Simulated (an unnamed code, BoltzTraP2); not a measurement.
## BaCaTe2 (invented, alpha-NaFeO2 type): deformation potentials from strained cells

Aim: how do the band edges of BaCaTe2 (invented, alpha-NaFeO2 type) move and split under small strains? The cell was relaxed beforehand at this level; its volume lies 6.6 % under that of the starting entry.

Method: DFT PBEsol, scalar-relativistic, plane waves, PAW, in the unnamed code.

**1. The structure**

It takes space group R-3m (No. 166, trigonal). Conventional cell: a = 4.677 Å, b = 4.677 Å, c = 22.940 Å, α = 90.00°, β = 90.00°, γ = 120.00°. Ca has 6 Te at 3.20 Å nearest. Nearest to Ba lie 6 Te at 3.42 Å. Nearest to Te lie 3 Ca at 3.20 Å and 3 Ba at 3.42 Å. Farther neighbours and most contacts between anions are not listed.

**2. Tighter thresholds**

The runs that follow take small differences, which need a base closer to rest than an ordinary relaxation gives.

File input.yaml:

```yaml
crystal:
  lattice:
    - [2.3384747817, 1.3501188816, 7.6466576115]
    - [-2.3384747817, 1.3501188816, 7.6466576115]
    - [0.0, -2.7002382525, 7.6466575251]
  atoms:
    - { symbol: Ca, position: [1.0, 0.0, 0.0] }
    - { symbol: Ba, position: [0.5, 0.5, 0.5] }
    - { symbol: Te, position: [0.2584841842, 0.2584841842, 0.2584841842] }
    - { symbol: Te, position: [0.7415158158, 0.7415158158, 0.7415158158] }
kpoints:
  mp_grid: { grid: [9, 9, 9] }
hamiltonian:
  xc: pbesol
scf:
  occupations: { method: fixed }
output:
  forces: true
  stress: true
  eigenvalues: true
relax:
  adjacent_minimum: "off"
  f_tol: 0.001
  max_steps: 60
  cell: { stress_tol: 0.01 }
```

Started as:

```sh
$ dft run input.yaml --threads 2 --pin off --max-ram 5120MiB --backend cpu --events-out ev --progress --plain --runs-dir out
```

Numbers of over 12 decimals in the logs are rounded to 6 here.

Output:

```text
[...]
cell:  # Å, volume = 144.8670 Å³
    - [2.337987, 1.349837, 7.650583]
    - [-2.337987, 1.349837, 7.650583]
    - [0, -2.699675, 7.650583]
  atoms:
    - { symbol: Ca, position: [1.0, 0.0, 0.0] }
    - { symbol: Ba, position: [0.5, 0.5, 0.5] }
    - { symbol: Te, position: [0.258489, 0.258489, 0.258489] }
    - { symbol: Te, position: [0.741511, 0.741511, 0.741511] }
[key lines of the parts left out:]
SCF converged after 6 iterations
Free energy (F): -21466.190334 eV
Fermi energy:    7.068571 eV
P = ⅓ Tr σ = -0.0010 GPa (-0.010 kbar)
```

Elapsed: 34 s, on 2 threads of Arm Neoverse V2, shared host; peak memory 0.62 GiB.

Little changed from the start: no atom moved by 0.005 Å and no cell edge by 0.1 %.

Numbers from this step:

| Item | Value |
| --- | --- |
| free energy | -21466.1903 eV |
| pressure | -0.001012 GPa |
| energy per atom | -5366.5476 eV |
| volume per atom | 36.22 Å³ |
| VBM k | 0, 0, 0 |
| CBM k | 0.1111, -0.4444, -0.4444 |
| gap on the ground-state mesh | 1.316 eV |
| direct gap on the ground-state mesh | 2.029 eV |

**3. Effective masses**

Central differences along 13 directions give the curvature at each extremum. Two step lengths are used, which the caption names.

File input.yaml:

```yaml
crystal:
  lattice:
    - [2.3379872099, 1.3498373818, 7.6505834334]
    - [-2.3379872099, 1.3498373818, 7.6505834334]
    - [0.0, -2.6996752532, 7.6505833471]
  atoms:
    - { symbol: Ca, position: [1.0, 0.0, 0.0] }
    - { symbol: Ba, position: [0.5, 0.5, 0.5] }
    - { symbol: Te, position: [0.2584888516, 0.2584888516, 0.2584888516] }
    - { symbol: Te, position: [0.7415111484, 0.7415111484, 0.7415111484] }
kpoints:
  mp_grid: { grid: [9, 9, 9] }
hamiltonian:
  xc: pbesol
scf:
  occupations: { method: gaussian, width: 0.01 }
  n_extra_bands: 10
output:
  eigenvalues: true
  eigenstates:
    kpoints:
      - [0.0, -0.5, -0.5]
      - [0.002976818, -0.502976818, -0.5]
      - [0.001718666, -0.498281334, -0.503437333]
      - [0.009741025, -0.490258975, -0.490258975]
      - [0.003320209, -0.500889647, -0.502430562]
      - [0.000889647, -0.503320209, -0.497569438]
      - [0.008992873, -0.495216983, -0.493112055]
      - [-0.004783017, -0.508992873, -0.506887945]
      [... 98 more points cut here ...]
checkpoint:
  read: start.run
  write: ck
  compress: false
  write_wavefunctions: false
  write_every: 100000
```

Output:

```text
Warning: checkpoint.read: basis.xc_grid differs: saved 2, current 1 (points along each axis for each point of the dense box; where the key is left out runs that use forces, runs that use the stress, dielectric runs by a finite field, finite-displacement phonons, runs of phonons.displacement_patterns under a GGA or a meta-GGA, phonons by method: dfpt, dielectric runs by the response, runs on support functions, runs on [...]
[...]
--- Band table (eV; the first three rows and the last of 85) ---
  k-point 0: bands = [... 22 lower, 5.8108, 6.9772, 6.9772, 7.0686, 9.7612, 9.9216, 9.9216, 9.9381, ... 6 higher]
  k-point 1: bands = [... 22 lower, 5.8179, 6.4336, 6.8493, 6.8874, 9.7747, 9.9638, 10.1692, 10.3646, ... 6 higher]
  k-point 2: bands = [... 22 lower, 5.5981, 5.8244, 6.5237, 6.5954, 9.5582, 10.3404, 10.6118, 10.6919, ... 6 higher]
  k-point 84: bands = [... 22 lower, 6.1293, 6.2252, 6.3403, 6.3897, 9.6403, 10.0931, 10.5177, 10.6775, ... 6 higher]
[key lines of the parts left out:]
SCF converged after 3 iterations
Free energy (F): -21466.190334 eV
Fermi energy:    7.726756 eV
```

Run time: 20 s. Hardware: 2 threads; peak memory 0.6 GiB.

This step gave:

| Quantity | Value |
| --- | --- |
| gap | 1.285 eV |
| least direct gap at the extrema | 2.017 eV |

Principal masses from central differences at 0.008 and 0.03 1/Å; none where several bands meet, where no mass tensor could be fitted or where the gap at the point is too small for a parabola. Band extrema:

```csv
band,point,k1,k2,k3,valleys in the zone,degeneracy,E - E_VBM (eV),direct gap there (eV),m1 (m_e),m2 (m_e),m3 (m_e),DOS mass of one valley (m_e),conductivity mass (m_e),non-parabolicity (1/eV)
conduction,F,0,-0.5,-0.5,3,1,1.285,2.017,0.244,0.262,1.35,0.442,0.347,-
valence,Γ,0,0,0,1,1,0,2.693,0.18,0.509,0.509,0.36,0.316,-
```

The refined gap is 1.285 eV, 31 meV under the value on the ground-state mesh, which misses an extremum. Spin–orbit coupling is left out, and with these heavy atoms it can move the edges and change the masses.

**4. Strained cell: uniform, +0.5 %**

Uniform scaling of the cell gives the volume potentials and the stiffness against it.

The cell differs from the one that the last finished run ended in (a 8.113 → 8.153 Å, b 8.113 → 8.153 Å, c 8.113 → 8.153 Å).

File input.yaml:

```yaml
crystal:
  lattice:
    - [2.349677146, 1.3565865687, 7.6888363506]
    - [-2.349677146, 1.3565865687, 7.6888363506]
    - [0.0, -2.7131736295, 7.6888362638]
  atoms:
    - { symbol: Ca, position: [1.0, 0.0, 0.0] }
    - { symbol: Ba, position: [0.5, 0.5, 0.5] }
    - { symbol: Te, position: [0.2584888516, 0.2584888516, 0.2584888516] }
    - { symbol: Te, position: [0.7415111484, 0.7415111484, 0.7415111484] }
kpoints:
  mp_grid: { grid: [6, 6, 6] }
hamiltonian:
  xc: pbesol
scf:
  occupations: { method: gaussian, width: 0.01 }
  n_extra_bands: 7
output:
  forces: true
  stress: true
  eigenvalues: true
  eigenstates:
    kpoints: [[0.0, 0.5, 0.5], [0.5, 0.0, 0.5], [0.5, 0.5, 0.0], [0.0, 0.0, 0.0]]
  write_potential: true
  volumetric_format: npy
relax:
  adjacent_minimum: "off"
  f_tol: 0.002
  max_steps: 30
```

Output:

```text
[...]
--- Relaxed structure (3 steps of the walk, 3 accepted, 0 SCFs on fresh bases) ---
  F+E_penalty+E_count = -21466.18585272 eV   max|allowed force component| = 5.477e-6 eV/Å
  atoms:
    - { symbol: Ca, position: [1.0, 5.551115123125783e-17, 0.0] }
    - { symbol: Ba, position: [0.5, 0.5, 0.500000] }
    - { symbol: Te, position: [0.258417, 0.258417, 0.258417] }
    - { symbol: Te, position: [0.741583, 0.741583, 0.741583] }
[key lines of the parts left out:]
SCF converged after 4 iterations
Free energy (F): -21466.185853 eV
Fermi energy:    7.559630 eV
P = ⅓ Tr σ = -0.5181 GPa (-5.181 kbar)
```

Elapsed: 15 s, on 2 threads; peak memory 0.49 GiB.

No atom moved by 0.005 Å in the relaxation.

From the run's Fermi level; bands 1 to 26 are filled. Levels at the listed points:

```csv
k1,k2,k3,band 24 (eV),band 25 (eV),band 26 (eV),band 27 (eV),band 28 (eV),band 29 (eV)
0,0.5,0.5,-1.851,-1.521,-1.384,0.6629,3.017,3.18
0.5,0,0.5,-1.851,-1.521,-1.384,0.6629,3.017,3.18
0.5,0.5,0,-1.851,-1.521,-1.384,0.6629,3.017,3.18
0,0,0,-0.7508,-0.7508,-0.6628,2.012,2.18,2.204
```

The pressure is -0.52 GPa.

**5. Strained cell: uniform, -0.5 %**

The same strain reversed: the difference of the two runs gives the linear term.

The cell differs from the one that the last finished run ended in (a 8.153 → 8.072 Å, b 8.153 → 8.072 Å, c 8.153 → 8.072 Å).

Edit input.yaml of step 4 so:

```diff
@@ -2,5 +2,5 @@
   lattice:
-    - [2.349677146, 1.3565865687, 7.6888363506]
-    - [-2.349677146, 1.3565865687, 7.6888363506]
-    - [0.0, -2.7131736295, 7.6888362638]
+    - [2.3262972739, 1.3430881949, 7.6123305163]
+    - [-2.3262972739, 1.3430881949, 7.6123305163]
+    - [0.0, -2.6861768769, 7.6123304303]
   atoms:
```

Output:

```text
[...]
Crystal: 4 atoms, lattice volume = 142.705 Å³
Basis set: ecut = 420 eV, 2815 PW (Γ), FFT grids on a1−a2, a2, −a2+a3, exchange–correlation on 64×108×64 points (8 copies of the dense FFT grid, shifted against one another)
Bands: 33, of which v1, the nominal top of the filled ones, is band 26 counted from 1 (25 counted from 0)
Symmetry: 12 space group operations
[...]
--- Relaxed structure (3 steps of the walk, 3 accepted, 0 SCFs on fresh bases) ---
  F+E_penalty+E_count = -21466.18564685 eV   max|allowed force component| = 2.319e-5 eV/Å
  atoms:
    - { symbol: Ca, position: [1.0, -5.551115123125783e-17, 0.0] }
    - { symbol: Ba, position: [0.500000, 0.500000, 0.500000] }
    - { symbol: Te, position: [0.258569, 0.258569, 0.258569] }
    - { symbol: Te, position: [0.741431, 0.741431, 0.741431] }
[key lines of the parts left out:]
SCF converged after 4 iterations
Free energy (F): -21466.185647 eV
Fermi energy:    7.866321 eV
P = ⅓ Tr σ = 0.5615 GPa (5.615 kbar)
```

Elapsed: 14 s, on 2 threads; peak memory 0.48 GiB.

Hardly anything moved in the relaxation; the energy changed by under 0.2 meV an atom.

From the run's Fermi level; bands 1 to 26 are filled. Levels at the listed points:

```csv
k1,k2,k3,band 24 (eV),band 25 (eV),band 26 (eV),band 27 (eV),band 28 (eV),band 29 (eV)
0,0.5,0.5,-1.876,-1.51,-1.363,0.6211,3.119,3.252
0.5,0,0.5,-1.876,-1.51,-1.363,0.6211,3.119,3.252
0.5,0.5,0,-1.876,-1.51,-1.363,0.6211,3.119,3.252
0,0,0,-0.716,-0.716,-0.621,2.073,2.216,2.216
```

The pressure is 0.56 GPa.

**6. Strained cell: along x, +0.5 %**

A stretch along x gives the potentials and stresses for that axis.

The cell differs from the one that the last finished run ended in (a 8.072 → 8.116 Å, b 8.072 → 8.116 Å, c 8.072 → 8.113 Å).

Edit input.yaml of step 5 so:

```diff
@@ -2,5 +2,5 @@
   lattice:
-    - [2.3262972739, 1.3430881949, 7.6123305163]
-    - [-2.3262972739, 1.3430881949, 7.6123305163]
-    - [0.0, -2.6861768769, 7.6123304303]
+    - [2.349677146, 1.3498373818, 7.6505834334]
+    - [-2.349677146, 1.3498373818, 7.6505834334]
+    - [0.0, -2.6996752532, 7.6505833471]
   atoms:
```

Output:

```text
[...]
Crystal: 4 atoms, lattice volume = 145.591 Å³
Basis set: ecut = 420 eV, 2835 PW (Γ), FFT grids on a1−a2, a2, −a2+a3, exchange–correlation on 64×120×64 points (8 copies of the dense FFT grid, shifted against one another)
Bands: 33, of which v1, the nominal top of the filled ones, is band 26 counted from 1 (25 counted from 0)
Symmetry: 4 space group operations
[...]
--- Relaxed structure (2 steps of the walk, 2 accepted, 0 SCFs on fresh bases) ---
  F+E_penalty+E_count = -21466.18874475 eV   max|allowed force component| = 9.631e-4 eV/Å
  atoms:
    - { symbol: Ca, position: [1.000000, 1.1102230246251565e-16, 5.551115123125783e-17] }
    - { symbol: Ba, position: [0.500000, 0.500000, 0.5] }
    - { symbol: Te, position: [0.258304, 0.258304, 0.258792] }
    - { symbol: Te, position: [0.741696, 0.741696, 0.741208] }
[key lines of the parts left out:]
SCF converged after 4 iterations
Free energy (F): -21466.188745 eV
Fermi energy:    7.664380 eV
P = ⅓ Tr σ = -0.1724 GPa (-1.724 kbar)
```

The job ended after 20 s (2 threads; peak memory 0.57 GiB; 40 s of CPU time).

Hardly anything moved in the relaxation; the energy changed by under 0.2 meV an atom.

From the run's Fermi level; bands 1 to 26 are filled. Levels at the listed points:

```csv
k1,k2,k3,band 24 (eV),band 25 (eV),band 26 (eV),band 27 (eV),band 28 (eV),band 29 (eV)
0,0.5,0.5,-1.858,-1.519,-1.378,0.6463,3.047,3.204
0.5,0,0.5,-1.858,-1.519,-1.378,0.6463,3.047,3.204
0.5,0.5,0,-1.879,-1.543,-1.373,0.6462,3.043,3.195
0,0,0,-0.7555,-0.7396,-0.6462,2.051,2.181,2.195
```

**7. Strained cell: along x, -0.5 %**

The same strain reversed: the difference of the two runs gives the linear term.

The cell differs from the one that the last finished run ended in (γ 33.7 → 33.3°; other edges change by under 0.2 %).

Edit input.yaml of step 6 so:

```diff
@@ -2,4 +2,4 @@
   lattice:
-    - [2.349677146, 1.3498373818, 7.6505834334]
-    - [-2.349677146, 1.3498373818, 7.6505834334]
+    - [2.3262972739, 1.3498373818, 7.6505834334]
+    - [-2.3262972739, 1.3498373818, 7.6505834334]
     - [0.0, -2.6996752532, 7.6505833471]
```

Output:

```text
[...]
Crystal: 4 atoms, lattice volume = 144.143 Å³
Basis set: ecut = 420 eV, 2815 PW (Γ), FFT grids on a1−a2, a2, −a2+a3, exchange–correlation on 64×120×64 points (8 copies of the dense FFT grid, shifted against one another)
Bands: 33, of which v1, the nominal top of the filled ones, is band 26 counted from 1 (25 counted from 0)
Symmetry: 4 space group operations
[...]
--- Relaxed structure (2 steps of the walk, 2 accepted, 0 SCFs on fresh bases) ---
  F+E_penalty+E_count = -21466.18869435 eV   max|allowed force component| = 1.687e-3 eV/Å
  atoms:
    - { symbol: Ca, position: [1.0, 1.1102230246251565e-16, 5.551115123125783e-17] }
    - { symbol: Ba, position: [0.500000, 0.500000, 0.5] }
    - { symbol: Te, position: [0.258686, 0.258686, 0.258202] }
    - { symbol: Te, position: [0.741314, 0.741314, 0.741798] }
[key lines of the parts left out:]
SCF converged after 5 iterations
Free energy (F): -21466.188694 eV
Fermi energy:    7.759233 eV
P = ⅓ Tr σ = 0.1838 GPa (1.838 kbar)
```

Run time: 21 s. Hardware: 2 threads; peak memory 0.58 GiB.

No atom moved by 0.005 Å in the relaxation.

From the run's Fermi level; bands 1 to 26 are filled. Levels at the listed points:

```csv
k1,k2,k3,band 24 (eV),band 25 (eV),band 26 (eV),band 27 (eV),band 28 (eV),band 29 (eV)
0,0.5,0.5,-1.867,-1.513,-1.37,0.6382,3.088,3.228
0.5,0,0.5,-1.867,-1.513,-1.37,0.6382,3.088,3.228
0.5,0.5,0,-1.847,-1.489,-1.375,0.6382,3.093,3.237
0,0,0,-0.7283,-0.7115,-0.6381,2.044,2.201,2.239
```

(Continued in part 2 of 2.)

[Launcher and loader lines and one remark on files are left out of these logs.]

[Logs are printed without paths, hosts, clocks, repeated set-up lines and the standing remarks that a program may print on its own settings, such as how far it seeks lower states.]

[Hosts, paths, dates, database ids (printed as entryN), source tags and the programs' standing remarks are cut or masked in the printed files.]
